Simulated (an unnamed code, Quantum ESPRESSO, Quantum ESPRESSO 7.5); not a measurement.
# Work function of Mo(100), 5 layers, one monolayer of H on top sites

Wanted: work functions and the surface dipole of Mo(100), 5 layers, one monolayer of H on top sites at several levels, with their cost.

Main program and level: Quantum ESPRESSO 7.5; plane-wave DFT, PBE, GBRV ultrasoft pseudopotentials (geometry and cross-check by the unnamed code with PAW datasets; geometry under PBE).

**1. Set-up**

The cell holds 6 atoms: 5 Mo and 1 H. Its edges and angles: a = 3.150 Å, b = 3.150 Å, c = 25.300 Å, α = 90.0°, β = 90.0°, γ = 90.0°. It derives from Mo. Vacuum lies along c.

**2. Relaxation with the unnamed code**

The geometry comes first, from a plane-wave PAW code, so that the later runs on this slab share one structure.

File input.yaml:

```yaml
crystal:
  lattice:
    - [3.15, 0.0, 0.0]
    - [0.0, 3.15, 0.0]
    - [0.0, 0.0, 25.3]
  atoms:
    - { symbol: Mo, position: [0.0, 0.0, 0.3280632411] }
    - { symbol: Mo, position: [0.5, 0.5, 0.3903162055] }
    - { symbol: Mo, position: [0.0, 0.0, 0.45256917] }
    - { symbol: Mo, position: [0.5, 0.5, 0.5148221344] }
    - { symbol: Mo, position: [0.0, 0.0, 0.5770750988] }
    - { symbol: H, position: [0.0, 0.0, 0.6501976285] }
kpoints:
  mp_grid: { grid: [8, 8, 1] }
hamiltonian:
  xc: pbe
scf:
  occupations: { method: fermi_dirac, width: 0.1 }
  convergence: { dr2_threshold: 1.0e-08 }
efield:
  axis: 3
  dipole_correction: true
  ramp_position: 0.97
  ramp_width: 0.04
relax:
  f_tol: 0.01
  constraints: [{ sites: [0, 1, 2] }]
output:
  write_potential: true
  write_density: true
  volumetric_format: npy
```

Launch:

```
$ dft run input.yaml --threads 4 --pin off --max-ram 8192MiB --backend cpu --events-out ev --progress --plain --runs-dir out
```

Numbers of over 12 decimals in the logs are rounded to 6 here.

Output:

```text
Engine: dft, aarch64-unknown-linux-gnu
Pseudopotentials: kind: paw
Pseudopotential: Mo, paw, valence charge 14, recommended cutoff 420 eV (normal), Mo.paw
Pseudopotential: H, paw, valence charge 1, recommended cutoff 420 eV (normal), H.paw
Functional definition: PBE
  parameter kappa = 0.804
  parameter beta = 0.066725
  exchange = pbe_x(kappa = kappa, mu = beta*pi^2/3)
  correlation = pbe_c(beta = beta)
Crystal: 6 atoms, lattice volume = 251.039 Å³
Basis set: ecut = 420 eV, 4957 PW (Γ), exchange–correlation on 48×48×360 points (8 copies of the dense FFT grid, shifted against one another)
Bands: 43, of which v1, the nominal top of the filled ones, is band 36 counted from 1 (35 counted from 0)
Symmetry: 8 space group operations
Space group: P4mm (ITA 99), of the structure as read, at distance tolerance 6.3e-5 Å
k-points: 15 of 64
Non-local potential: Mo, projectors of the file, l = 0: 3, l = 1: 2, l = 2: 2, l = 3: 1
Non-local potential: H, projectors of the file, l = 0: 2, l = 1: 1
PAW form: soft (Blöchl's): semilocal exchange-correlation on the pseudo side does not see the compensation charge
PAW one-centre angular grid: Mo, 590 points (default); XC on 64 Gauss nodes
PAW one-centre angular grid: H, 110 points (default); XC on 64 Gauss nodes
Initial density: superposition of atomic densities (neutral atoms: chi_scale 0, normalization atom), corrected by the library's trained network
Initial wavefunctions: pseudopotential atomic-orbital guess
Functional: x = pbe(κ = 0.804, μ = 0.219515), c = pbe(β = 0.066725)
SCF iter   1: F=—  HF=-24791.554827 eV  |F-HF|=—  |Δ(HF+E_count)|=         —  Δρ=7.49e-3  dr2=7.60e-1  ethr=1.77e-3  p=-0.111 e·Å  D=-8.03e-2 V/Å  ΔV_dip=2.03 eV  dr2_dipole=2.30e-1  V_vac-E_F(+/−)=6.13/4.10 eV  ⟨swp⟩=8.6  Hψ=3205  notcnv=0
efield: sawtooth ramp at fractional position 0.9700 (set: `efield.ramp_position`, or a place that a band, a saddle search or an elastic batch's reference lends), width 0.0400; the density the first Hamiltonian is built on has a dipole p = -0.111 e·Å; the dipole correction subtracts the counter field D = -8.03e-2 V/Å, which shifts the + side's vacuum level by +2.03 eV against the − side's; the planar-averaged density in the ramp window peaks in size at 1.1e-5 e/Å³
preconditioner: auto → LDOS  [metal: Δε(μ)=0.019 eV  Ē_g=3.609 eV  σ=0.100 eV  W_gap=0.05  n_scr=44 (ndim 8)  ℏωp=13.0 eV  f_vac=0.579  D(μ)=6.87/eV (n_scr^D=44)  β→1.0]
SCF iter   2: F=—  HF=-24791.534954 eV  |F-HF|=—  |Δ(HF+E_count)|=   1.99e-2  Δρ=5.69e-3  dr2=1.78e-1  ethr=1.07e-3  p=-0.147 e·Å  D=-1.06e-1 V/Å  ΔV_dip=2.67 eV  dr2_dipole=6.13e-4  V_vac-E_F(+/−)=6.67/3.99 eV  ⟨swp⟩=2.1  Hψ=849  notcnv=0
SCF iter   3: F=—  HF=-24791.520662 eV  |F-HF|=—  |Δ(HF+E_count)|=   1.43e-2  Δρ=2.14e-3  dr2=2.62e-2  ethr=2.51e-4  p=-0.146 e·Å  D=-1.05e-1 V/Å  ΔV_dip=2.65 eV  dr2_dipole=6.39e-4  V_vac-E_F(+/−)=6.64/3.99 eV  ⟨swp⟩=2.1  Hψ=1008  notcnv=0
SCF iter   4: F=—  HF=-24791.518776 eV  |F-HF|=—  |Δ(HF+E_count)|=   1.89e-3  Δρ=3.58e-4  dr2=5.49e-4  ethr=3.69e-5  p=-0.147 e·Å  D=-1.06e-1 V/Å  ΔV_dip=2.68 eV  dr2_dipole=1.42e-5  V_vac-E_F(+/−)=6.67/3.98 eV  ⟨swp⟩=2.1  Hψ=858  notcnv=0
SCF iter   5: F=—  HF=-24791.518771 eV  |F-HF|=—  |Δ(HF+E_count)|=   5.18e-6  Δρ=1.57e-4  dr2=1.33e-4  ethr=7.73e-7  p=-0.148 e·Å  D=-1.07e-1 V/Å  ΔV_dip=2.70 eV  dr2_dipole=2.49e-5  V_vac-E_F(+/−)=6.68/3.98 eV  ⟨swp⟩=2.9  Hψ=977  notcnv=0
SCF iter   6: F=—  HF=-24791.518827 eV  |F-HF|=—  |Δ(HF+E_count)|=   5.66e-5  Δρ=8.64e-5  dr2=2.22e-5  ethr=1.88e-7  p=-0.148 e·Å  D=-1.07e-1 V/Å  ΔV_dip=2.70 eV  dr2_dipole=2.13e-6  V_vac-E_F(+/−)=6.68/3.98 eV  ⟨swp⟩=2.0  Hψ=871  notcnv=0
SCF iter   7: F=—  HF=-24791.518849 eV  |F-HF|=—  |Δ(HF+E_count)|=   2.19e-5  Δρ=2.86e-5  dr2=3.84e-6  ethr=3.13e-8  p=-0.148 e·Å  D=-1.07e-1 V/Å  ΔV_dip=2.70 eV  dr2_dipole=8.58e-9  V_vac-E_F(+/−)=6.68/3.98 eV  ⟨swp⟩=2.7  Hψ=1292  notcnv=0
SCF iter   8: F=—  HF=-24791.518944 eV  |F-HF|=—  |Δ(HF+E_count)|=   9.46e-5  Δρ=7.95e-6  dr2=2.79e-7  ethr=5.41e-9  p=-0.148 e·Å  D=-1.07e-1 V/Å  ΔV_dip=2.70 eV  dr2_dipole=1.06e-8  V_vac-E_F(+/−)=6.68/3.98 eV  ⟨swp⟩=2.1  Hψ=847  notcnv=0
SCF iter   9: F=—  HF=-24791.518944 eV  |F-HF|=—  |Δ(HF+E_count)|=   2.03e-7  Δρ=2.12e-6  dr2=3.22e-8  ethr=3.93e-10  p=-0.148 e·Å  D=-1.07e-1 V/Å  ΔV_dip=2.70 eV  dr2_dipole=1.30e-10  V_vac-E_F(+/−)=6.68/3.98 eV  ⟨swp⟩=2.4  Hψ=1031  notcnv=0
SCF iter  10: F=-24791.518944 eV  HF=-24791.518944 eV  |F-HF|=1.75e-9  |Δ(HF+E_count)|=   2.18e-8  Δρ=7.55e-7  dr2=5.00e-9  ethr=1.41e-11  p=-0.148 e·Å  D=-1.07e-1 V/Å  ΔV_dip=2.70 eV  dr2_dipole=1.03e-10  V_vac-E_F(+/−)=6.68/3.98 eV  ⟨swp⟩=10.4  Hψ=4717  notcnv=0
SCF 1 converged in 10 iterations: F = -24791.518944 eV  dr2 = 5.00e-9
  greatest PAW one-centre occupation: 0.998 electrons in one spin orbital (limit 2), on the Mo atom at site 0 (counted from 0), in its partial waves of l = 0
relax step   1: F+E_penalty+E_count = -24791.51894418 eV  Δ(F+E_penalty+E_count) = +0.000e0 eV  max|allowed force component| = 1.064e0 eV/Å  Δτ_max = 0.0000 Å  (10 SCF iters, accepted)
Initial density: handed on by an earlier stage of this run
Initial wavefunctions: those handed on with the density
SCF iter   1: F=—  HF=-24791.725199 eV  |F-HF|=—  |Δ(HF+E_count)|=         —  Δρ=1.77e-2  dr2=7.47e0  ethr=3.10e-3  p=-0.148 e·Å  D=-1.07e-1 V/Å  ΔV_dip=2.70 eV  dr2_dipole=2.27e0  V_vac-E_F(+/−)=6.76/4.07 eV  ⟨swp⟩=4.6  Hψ=1462  notcnv=0
efield: sawtooth ramp at fractional position 0.9700 (set: `efield.ramp_position`, or a place that a band, a saddle search or an elastic batch's reference lends), width 0.0400; the density the first Hamiltonian is built on has a dipole p = -0.148 e·Å; the dipole correction subtracts the counter field D = -1.07e-1 V/Å, which shifts the + side's vacuum level by +2.70 eV against the − side's; the planar-averaged density in the ramp window peaks in size at 3.9e-6 e/Å³
preconditioner: auto → LDOS  [metal: Δε(μ)=0.033 eV  Ē_g=3.635 eV  σ=0.100 eV  W_gap=0.08  n_scr=44 (ndim 8)  ℏωp=13.0 eV  f_vac=0.583  D(μ)=6.58/eV (n_scr^D=44)  β→1.0]
SCF iter   2: F=—  HF=-24791.588140 eV  |F-HF|=—  |Δ(HF+E_count)|=   1.37e-1  Δρ=6.15e-3  dr2=2.05e-1  ethr=3.10e-3  p=-0.134 e·Å  D=-9.62e-2 V/Å  ΔV_dip=2.43 eV  dr2_dipole=1.18e-3  V_vac-E_F(+/−)=6.41/3.97 eV  ⟨swp⟩=1.9  Hψ=867  notcnv=0
SCF iter   3: F=—  HF=-24791.580078 eV  |F-HF|=—  |Δ(HF+E_count)|=   8.06e-3  Δρ=4.98e-3  dr2=1.43e-1  ethr=2.89e-4  p=-0.137 e·Å  D=-9.88e-2 V/Å  ΔV_dip=2.50 eV  dr2_dipole=8.26e-4  V_vac-E_F(+/−)=6.48/3.98 eV  ⟨swp⟩=3.5  Hψ=1283  notcnv=0
[...]
SCF iter   4: F=—  HF=-24791.624487 eV  |F-HF|=—  |Δ(HF+E_count)|=   3.08e-3  Δρ=3.64e-4  dr2=6.07e-4  ethr=3.69e-5  p=-0.139 e·Å  D=-1.00e-1 V/Å  ΔV_dip=2.53 eV  dr2_dipole=1.25e-5  V_vac-E_F(+/−)=6.53/3.99 eV  ⟨swp⟩=2.1  Hψ=860  notcnv=0
SCF iter   5: F=—  HF=-24791.624513 eV  |F-HF|=—  |Δ(HF+E_count)|=   2.55e-5  Δρ=1.08e-4  dr2=4.17e-5  ethr=8.55e-7  p=-0.139 e·Å  D=-1.00e-1 V/Å  ΔV_dip=2.54 eV  dr2_dipole=1.12e-6  V_vac-E_F(+/−)=6.53/3.99 eV  ⟨swp⟩=2.9  Hψ=1018  notcnv=0
SCF iter   6: F=—  HF=-24791.624539 eV  |F-HF|=—  |Δ(HF+E_count)|=   2.62e-5  Δρ=3.77e-5  dr2=5.57e-6  ethr=5.88e-8  p=-0.139 e·Å  D=-1.00e-1 V/Å  ΔV_dip=2.54 eV  dr2_dipole=1.63e-7  V_vac-E_F(+/−)=6.53/3.99 eV  ⟨swp⟩=2.6  Hψ=949  notcnv=0
SCF iter   7: F=—  HF=-24791.624632 eV  |F-HF|=—  |Δ(HF+E_count)|=   9.27e-5  Δρ=1.77e-5  dr2=1.39e-6  ethr=7.84e-9  p=-0.139 e·Å  D=-1.00e-1 V/Å  ΔV_dip=2.54 eV  dr2_dipole=6.45e-8  V_vac-E_F(+/−)=6.53/3.99 eV  ⟨swp⟩=2.7  Hψ=1060  notcnv=0
SCF iter   8: F=—  HF=-24791.624633 eV  |F-HF|=—  |Δ(HF+E_count)|=   6.44e-7  Δρ=4.98e-6  dr2=9.93e-8  ethr=1.96e-9  p=-0.139 e·Å  D=-1.00e-1 V/Å  ΔV_dip=2.54 eV  dr2_dipole=5.15e-10  V_vac-E_F(+/−)=6.53/3.99 eV  ⟨swp⟩=2.1  Hψ=868  notcnv=0
SCF iter   9: F=—  HF=-24791.624633 eV  |F-HF|=—  |Δ(HF+E_count)|=   1.44e-7  Δρ=1.51e-6  dr2=1.77e-8  ethr=1.41e-11  p=-0.139 e·Å  D=-1.00e-1 V/Å  ΔV_dip=2.54 eV  dr2_dipole=3.02e-12  V_vac-E_F(+/−)=6.53/3.99 eV  ⟨swp⟩=10.9  Hψ=4885  notcnv=0
SCF iter  10: F=-24791.624633 eV  HF=-24791.624633 eV  |F-HF|=3.31e-9  |Δ(HF+E_count)|=   2.69e-8  Δρ=5.77e-7  dr2=2.48e-9  ethr=1.41e-11  p=-0.139 e·Å  D=-1.00e-1 V/Å  ΔV_dip=2.54 eV  dr2_dipole=2.43e-10  V_vac-E_F(+/−)=6.53/3.99 eV  ⟨swp⟩=10.0  Hψ=4253  notcnv=0
SCF 3 converged in 10 iterations: F = -24791.624633 eV  dr2 = 2.48e-9
relax step   3: F+E_penalty+E_count = -24791.62463272 eV  Δ(F+E_penalty+E_count) = -5.741e-2 eV  max|allowed force component| = 1.921e-1 eV/Å  Δτ_max = 0.0677 Å  (10 SCF iters, accepted)
[...]
relax step   4: F+E_penalty+E_count = -24791.62626457 eV  Δ(F+E_penalty+E_count) = -1.632e-3 eV  max|allowed force component| = 8.231e-2 eV/Å  Δτ_max = 0.0636 Å  (9 SCF iters, accepted)
[...]
relax step   5: F+E_penalty+E_count = -24791.62782081 eV  Δ(F+E_penalty+E_count) = -1.556e-3 eV  max|allowed force component| = 1.036e-2 eV/Å  Δτ_max = 0.0255 Å  (9 SCF iters, accepted)
SCF iter   1: F=—  HF=-24791.627728 eV  |F-HF|=—  |Δ(HF+E_count)|=         —  Δρ=8.28e-5  dr2=1.11e-4  ethr=3.12e-7  p=-0.140 e·Å  D=-1.01e-1 V/Å  ΔV_dip=2.56 eV  dr2_dipole=3.77e-5  V_vac-E_F(+/−)=6.55/3.99 eV  ⟨swp⟩=2.0  Hψ=1101  notcnv=0
efield: sawtooth ramp at fractional position 0.9700 (set: `efield.ramp_position`, or a place that a band, a saddle search or an elastic batch's reference lends), width 0.0400; the density the first Hamiltonian is built on has a dipole p = -0.140 e·Å; the dipole correction subtracts the counter field D = -1.01e-1 V/Å, which shifts the + side's vacuum level by +2.56 eV against the − side's; the planar-averaged density in the ramp window peaks in size at 2.4e-6 e/Å³
SCF iter   2: F=—  HF=-24791.627721 eV  |F-HF|=—  |Δ(HF+E_count)|=   7.60e-6  Δρ=3.77e-5  dr2=6.35e-6  ethr=1.56e-7  p=-0.140 e·Å  D=-1.01e-1 V/Å  ΔV_dip=2.56 eV  dr2_dipole=6.18e-7  V_vac-E_F(+/−)=6.55/3.99 eV  ⟨swp⟩=2.0  Hψ=807  notcnv=0
SCF iter   3: F=—  HF=-24791.627826 eV  |F-HF|=—  |Δ(HF+E_count)|=   1.06e-4  Δρ=1.82e-5  dr2=1.55e-6  ethr=8.95e-9  p=-0.140 e·Å  D=-1.01e-1 V/Å  ΔV_dip=2.56 eV  dr2_dipole=1.40e-8  V_vac-E_F(+/−)=6.55/3.99 eV  ⟨swp⟩=3.1  Hψ=1234  notcnv=0
SCF iter   4: F=—  HF=-24791.627826 eV  |F-HF|=—  |Δ(HF+E_count)|=   1.08e-7  Δρ=3.55e-6  dr2=4.68e-8  ethr=2.19e-9  p=-0.140 e·Å  D=-1.01e-1 V/Å  ΔV_dip=2.56 eV  dr2_dipole=3.78e-9  V_vac-E_F(+/−)=6.55/3.99 eV  ⟨swp⟩=2.1  Hψ=885  notcnv=0
SCF iter   5: F=-24791.627826 eV  HF=-24791.627826 eV  |F-HF|=3.55e-8  |Δ(HF+E_count)|=   4.56e-8  Δρ=1.29e-6  dr2=5.04e-9  ethr=1.41e-11  p=-0.140 e·Å  D=-1.01e-1 V/Å  ΔV_dip=2.56 eV  dr2_dipole=2.60e-11  V_vac-E_F(+/−)=6.55/3.99 eV  ⟨swp⟩=10.9  Hψ=4764  notcnv=0
SCF 6 converged in 5 iterations: F = -24791.627826 eV  dr2 = 5.04e-9
relax step   6: F+E_penalty+E_count = -24791.62782614 eV  Δ(F+E_penalty+E_count) = -5.336e-6 eV  max|allowed force component| = 3.114e-4 eV/Å  Δτ_max = 0.0011 Å  (5 SCF iters, accepted)
NSCF: frozen V_eff on 15 k-points
the band table was solved once a step of the walk had ended and its energy, with any forces and stress, was formed, with the checks that follow a solve (2969 applications of the Hamiltonian). They found nothing against the state; the energy, forces and stress were not computed again (output.eigenvalues in the input reference)
WARN: The output density's exchange-correlation potential varies sharply where the density is thin. Do not read a vacuum level from v_tot or v_xc, or from such a field of the output density. On a cell that repeats whose density bears no net charge and no dipole along the vacuum's axis use v_es (v_loc + v_h of the components); under efield.dipole_correction with no amplitude use v_es + v_field, which holds any externa [...]
SCF converged after 5 iterations
Free energy (F): -24791.627826 eV
Harris-Foulkes:  -24791.627826 eV  (|F-HF|=3.55e-8)
Internal energy: -24791.406540 eV  (E = F + TS)
E sigma→0 (E₀):  -24791.517183 eV
Entropy (-TS):   -0.221287 eV (-36.881 meV/atom)
Fermi energy:    2.994318 eV
Dipole field:    D = -0.101174 V/Å  (p = -0.140362 e·Å, saw-weighted, corrected)
Work function:   Φ+ = 6.5509 eV   Φ− = 3.9912 eV
Levels:          The Fermi level and band energies are counted from a zero that moves with the ramp; work functions are not
--- Per-component energies (eV) ---
  E_band       = -1518.029892
  E_kinetic    = 2209.013119
  E_local      = -94293.836494  (includes V_loc(G=0)·N_el)
  E_nonlocal   = 718.411292
  E_hartree    = 45861.795824
  E_xc         = -920.142051
  E_vxc        = -1148.050171  (∫ρ·V_xc dr)
  E_paw        = -16007.221192  (= ΣΔE_a)
  E_vpaw       = -720.952314  (= ΣTr[D̂ρ^β])
  E_aug_tail   = -0.000909  (compensation charges beyond the density's cutoff)
  E_efield     = 0.007101  (sawtooth field / dipole correction)
  E_vefield    = -6.196432  (∫n·V_field dr)
  E_ewald      = 37640.566770
  E_smearing   = -0.221287  (= −TS)
  E_closure    = -0.000000  (closes the sum)
  Σ components = -24791.627826   (vs F -24791.627826, Δ=0.00e0)
--- Forces (eV/Å), atoms counted from 1 ---
  atom   1  Mo     0.00000000     0.00000000     1.31407869
  atom   2  Mo    -0.00000000     0.00000000    -0.97534762
  atom   3  Mo    -0.00000000     0.00000000    -0.33885098
  atom   4  Mo    -0.00000000    -0.00000000    -0.00004419
  atom   5  Mo    -0.00000000    -0.00000000    -0.00012165
  atom   6  H      0.00000000     0.00000000     0.00031138
  max |Σ_I F_I| component: 2.56e-5 eV/Å
--- Band table (eV; the first three rows and the last of 15) ---
  k-point 0: bands = [... 32 lower, 2.2747, 2.2747, 2.7810, 2.9207, 2.9249, 3.0440, 3.0440, 4.1614, ... 3 higher]
  k-point 1: bands = [... 32 lower, 2.3270, 2.3698, 2.4627, 2.7589, 3.0881, 3.5784, 3.6513, 3.7238, ... 3 higher]
  k-point 2: bands = [... 32 lower, 1.8966, 2.1218, 2.1585, 2.9475, 3.4880, 3.6726, 3.7521, 3.8571, ... 3 higher]
  k-point 14: bands = [... 32 lower, 2.5197, 2.5197, 4.5003, 4.9732, 4.9732, 5.0790, 5.1310, 5.3979, ... 3 higher]
--- Relaxed structure (6 steps of the walk, 6 accepted, 0 SCFs on fresh bases) ---
  F+E_penalty+E_count = -24791.62782614 eV   max|allowed force component| = 3.114e-4 eV/Å
  atoms:
    - { symbol: Mo, position: [0.0, 0.0, 0.3280632411] }
    - { symbol: Mo, position: [0.500000, 0.500000, 0.3903162055] }
    - { symbol: Mo, position: [0.0, 0.0, 0.452569] }
    - { symbol: Mo, position: [0.500000, 0.500000, 0.518149] }
    - { symbol: Mo, position: [-8.692399156051377e-19, 0, 0.576518] }
    - { symbol: H, position: [-7.995843895242911e-18, 0, 0.645074] }
```

Elapsed: 17 s, on 4 threads of Arm Neoverse V2, shared host; peak memory 0.6 GiB.

Relaxation path:

| step | energy less that of the first step (eV) | largest force component (eV/Å) |
| --- | --- | --- |
| 1 | 0.0000 | 1.0637 |
| 2 | -0.0483 | 1.2256 |
| 3 | -0.1057 | 0.1921 |
| 4 | -0.1073 | 0.0823 |
| 5 | -0.1089 | 0.0104 |
| 6 | -0.1089 | 0.0003 |

The atoms that moved most (Å):

| atom | dx | dy | dz | length |
| --- | --- | --- | --- | --- |
| H6 | 0.000 | 0.000 | -0.130 | 0.130 |
| Mo4 | 0.000 | 0.000 | 0.084 | 0.084 |
| Mo5 | 0.000 | 0.000 | -0.014 | 0.014 |

Final coordinates:

```xyz
6
Lattice="3.1500 0.0000 0.0000 0.0000 3.1500 0.0000 0.0000 0.0000 25.3000" Properties=species:S:1:pos:R:3
Mo    0.0000    0.0000    8.3000
Mo    1.5750    1.5750    9.8750
Mo    0.0000    0.0000   11.4500
Mo    1.5750    1.5750   13.1092
Mo    0.0000    0.0000   14.5859
H     0.0000    0.0000   16.3204
```

The relaxation lowers the energy by 18 meV an atom. Held were the atoms numbered 1, 2 and 3; the forces quoted are those on the free ones.

Read from the output:

- free energy: -24791.6278 eV
- energy at zero smearing: -24791.5172 eV
- smearing term TS: 0.2213 eV
- Fermi energy: 2.994 eV
- symmetry operations: 8
- work function of the upper face: 6.551 eV
- work function of the lower face: 3.991 eV
- dipole along the normal: -0.1404 e·Å

(Continued in part 2 of 6.)

[Logs are printed without paths, hosts, clocks, repeated set-up lines and the standing remarks that a program may print on its own settings, such as how far it seeks lower states.]

[Hosts, paths, dates, database ids (printed as entryN), source tags and the programs' standing remarks are cut or masked in the printed files.]

[Maps of the electrostatic potential energy from the unnamed code leave out the sawtooth potential of an applied field or a dipole correction, so their vacuum need not be flat; planar profiles and work functions include it.]
